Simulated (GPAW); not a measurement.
# Collinear magnetic orders of Fe2 on Ag4 001 with GPAW

A self-consistent run ends on one state, which hangs on the start. Several orders of Fe2 on Ag4 001 are started in GPAW and their energies compared.

Program: GPAW 26.7.0. Level of theory: PBE; plane waves with GPAW's PAW setups, scalar-relativistic. Results are calculated unless marked as measured.

This is a report of a sequence of runs, with most program output left out.

**1. The structure**

The cell holds 6 atoms: 4 Ag and 2 Fe. Cell: a = 2.889 Å, b = 2.889 Å, c = 21.269 Å, α = 90.0°, β = 90.0°, γ = 90.0°. ideal sites on the substrate's mesh, layer spacings from atomic volumes, unrelaxed, 12 A of vacuum. Vacuum lies along c.

Structure file:

```cif
data_structure
_symmetry_space_group_name_H-M 'P 1'
_symmetry_Int_Tables_number 1
_cell_length_a 2.8892
_cell_length_b 2.8892
_cell_length_c 21.2690
_cell_angle_alpha 90.000
_cell_angle_beta 90.000
_cell_angle_gamma 90.000
_cell_volume 177.55
loop_
_atom_site_label
_atom_site_type_symbol
_atom_site_fract_x
_atom_site_fract_y
_atom_site_fract_z
_atom_site_occupancy
Ag1 Ag 0.00000 0.00000 0.28210 1
Ag2 Ag 0.50000 0.50000 0.37813 1
Ag3 Ag 0.00000 0.00000 0.47416 1
Ag4 Ag 0.50000 0.50000 0.57019 1
Fe5 Fe 0.00000 0.00000 0.65144 1
Fe6 Fe 0.50000 0.50000 0.71790 1
```

**2. Start 1: ferro ++**

Parallel moments need no larger cell; this start tests for a ferromagnetic state only.

File order1.py:

```python
import json
import numpy as np
from ase import Atoms
from ase.parallel import paropen, parprint
from gpaw import GPAW

atoms = Atoms(['Ag', 'Ag', 'Ag', 'Ag', 'Fe', 'Fe'],
    cell=[[2.889238, 0.0, 0.0],
         [0.0, 2.889238, 0.0],
         [0.0, 0.0, 21.269]],
    scaled_positions=[[0.0, 0.0, 0.2821],
         [0.5, 0.5, 0.378131],
         [0.0, 0.0, 0.474162],
         [0.5, 0.5, 0.570193],
         [0.0, 0.0, 0.651438],
         [0.5, 0.5, 0.7179]],
    pbc=True,
    magmoms=[0.0, 0.0, 0.0, 0.0, 2.6, 2.6])
atoms.calc = GPAW(mode={'name': 'pw', 'ecut': 450},
    xc='PBE',
    kpts={'size': (18, 18, 1), 'gamma': True},
    occupations={'name': 'fermi-dirac', 'width': 0.05},
    convergence={'density': 1e-05, 'energy': 1e-05},
    maxiter=250,
    mixer={'name': 'pulay', 'beta': 0.03, 'nmaxold': 8, 'weight': 100},
    symmetry={'tolerance': 1e-4},
    txt='order1.txt')
e = atoms.get_potential_energy(force_consistent=True)
res = {'free_energy': e, 'energy_sigma0': atoms.get_potential_energy(), 'fermi_energy': atoms.calc.get_fermi_level()}
res['moments'] = atoms.get_magnetic_moments().tolist()
res['total'] = atoms.get_magnetic_moment()
parprint('site moments (muB):', np.round(res['moments'], 3))
parprint(f"total moment: {res['total']:.3f} muB")
parprint(f'free energy: {e:.6f} eV')
atoms.calc.write('order1.gpw')
with paropen('results.json', 'w') as f:
    json.dump(res, f)
```

Started as:

```sh
> OMP_NUM_THREADS=1 mpirun -n 8 gpaw python order1.py > order1.log
```

Wall time 2 min (8 MPI ranks of AMD EPYC 7B13 (Zen 3), shared host); peak memory 2.1 GiB.

Spin moment in the augmentation sphere by atom:

```
atom  spin moment in the augmentation sphere (μB)
 Ag1                                         0.00
 Ag2                                         0.00
 Ag3                                         0.00
 Ag4                                         0.04
 Fe5                                         2.65
 Fe6                                         2.89
```

Numbers from this step:

```
magnetization : 5.798 μB
final state   : ferromagnetic
```

After 39 cycles the largest moment stands at 2.89 μB.

**3. Run 2 (antiferro +-)**

An opposed order shows whether the pairs that it reverses prefer unlike signs.

order2.py is the script of step 2 with these lines changed:

```diff
@@ -17,3 +17,3 @@
     pbc=True,
-    magmoms=[0.0, 0.0, 0.0, 0.0, 2.6, 2.6])
+    magmoms=[0.0, 0.0, 0.0, 0.0, 2.6, -2.6])
 atoms.calc = GPAW(mode={'name': 'pw', 'ecut': 450},
@@ -26,3 +26,3 @@
     symmetry={'tolerance': 1e-4},
-    txt='order1.txt')
+    txt='order2.txt')
 e = atoms.get_potential_energy(force_consistent=True)
@@ -34,3 +34,3 @@
 parprint(f'free energy: {e:.6f} eV')
-atoms.calc.write('order1.gpw')
+atoms.calc.write('order2.gpw')
 with paropen('results.json', 'w') as f:
```

Started as:

```sh
> OMP_NUM_THREADS=1 mpirun -n 8 gpaw python order2.py > order2.log
```

The job ended after 3 min (8 MPI ranks; peak memory 2.1 GiB).

Spin moment in the augmentation sphere by atom:

```
atom  spin moment in the augmentation sphere (μB)
 Ag1                                         0.00
 Ag2                                         0.00
 Ag3                                         0.00
 Ag4                                         0.02
 Fe5                                         2.06
 Fe6                                        -2.73
```

Read from the output:

* magnetization: -0.7794 μB
* final state: ferrimagnetic

It lies 294 meV a seeded atom over the first start, and its largest moment is 2.73 μB against 2.89 μB.

**4. Start 3: no spin polarisation**

A run without seeds gives the energy of the state without moments.

nospin.py is the script of step 3 with these lines changed:

```diff
@@ -16,4 +16,3 @@
          [0.5, 0.5, 0.7179]],
-    pbc=True,
-    magmoms=[0.0, 0.0, 0.0, 0.0, 2.6, -2.6])
+    pbc=True)
 atoms.calc = GPAW(mode={'name': 'pw', 'ecut': 450},
@@ -26,11 +25,7 @@
     symmetry={'tolerance': 1e-4},
-    txt='order2.txt')
+    txt='nospin.txt')
 e = atoms.get_potential_energy(force_consistent=True)
 res = {'free_energy': e, 'energy_sigma0': atoms.get_potential_energy(), 'fermi_energy': atoms.calc.get_fermi_level()}
-res['moments'] = atoms.get_magnetic_moments().tolist()
-res['total'] = atoms.get_magnetic_moment()
-parprint('site moments (muB):', np.round(res['moments'], 3))
-parprint(f"total moment: {res['total']:.3f} muB")
 parprint(f'free energy: {e:.6f} eV')
-atoms.calc.write('order2.gpw')
+atoms.calc.write('nospin.gpw')
 with paropen('results.json', 'w') as f:
```

Started as:

```sh
> OMP_NUM_THREADS=1 mpirun -n 8 gpaw python nospin.py > nospin.log
```

The job ended after 50 s (8 MPI ranks; peak memory 1.8 GiB; 6.7 min of CPU time).

Numbers from this step:

```yaml
final_state: non-magnetic (no spin polarisation)
```

It lies 685 meV a seeded atom over the first start.

**5. The states side by side**

These are free energies at a smearing of 0.05 eV, so its entropy term is in the differences. They are divided by the number of seeded atoms, so that cells of unlike size compare.

Orders:

```
               start    final state  typed order kept  energy over the lowest (meV a seeded atom)  largest site moment (μB)  net moment (μB a primitive cell)  mesh matched  CPU time (s)
            ferro ++  ferromagnetic               yes                                           0                     2.892                             5.798           yes         934.4
        antiferro +-  ferrimagnetic               yes                                         294                     2.727                            0.7794           yes          1448
no spin polarisation   non-magnetic                 -                                       685.1                         0                                 0           yes         400.2
```

**6. Summary of results**

* lowest state found: ferromagnetic (typed ferro ++)
* largest site moment: 2.89 μB
* next state: ferrimagnetic, 294 meV a seeded atom higher
* energy gained by spin polarisation: 685 meV a seeded atom

**Reading.** The lowest state found is ferromagnetic, reached from the start ferro ++, with moments up to 2.89 μB. The next state costs 294 meV a seeded atom. Only 3 starts are shown; other collinear patterns, canted and longer-period orders are not.

[Logs and program files are shortened in this print: banners, set-up blocks, solver, clock and traceback lines can be left out without a mark of their own.]

[Logs are printed without paths, hosts, clocks, repeated set-up lines and the standing remarks that a program may print on its own settings, such as how far it seeks lower states.]

[Hosts, paths, dates, database ids (printed as entryN), source tags and the programs' standing remarks are cut or masked in the printed files.]

[Where a cell is said to come from a database of computed structures, the database is the Materials Project.]
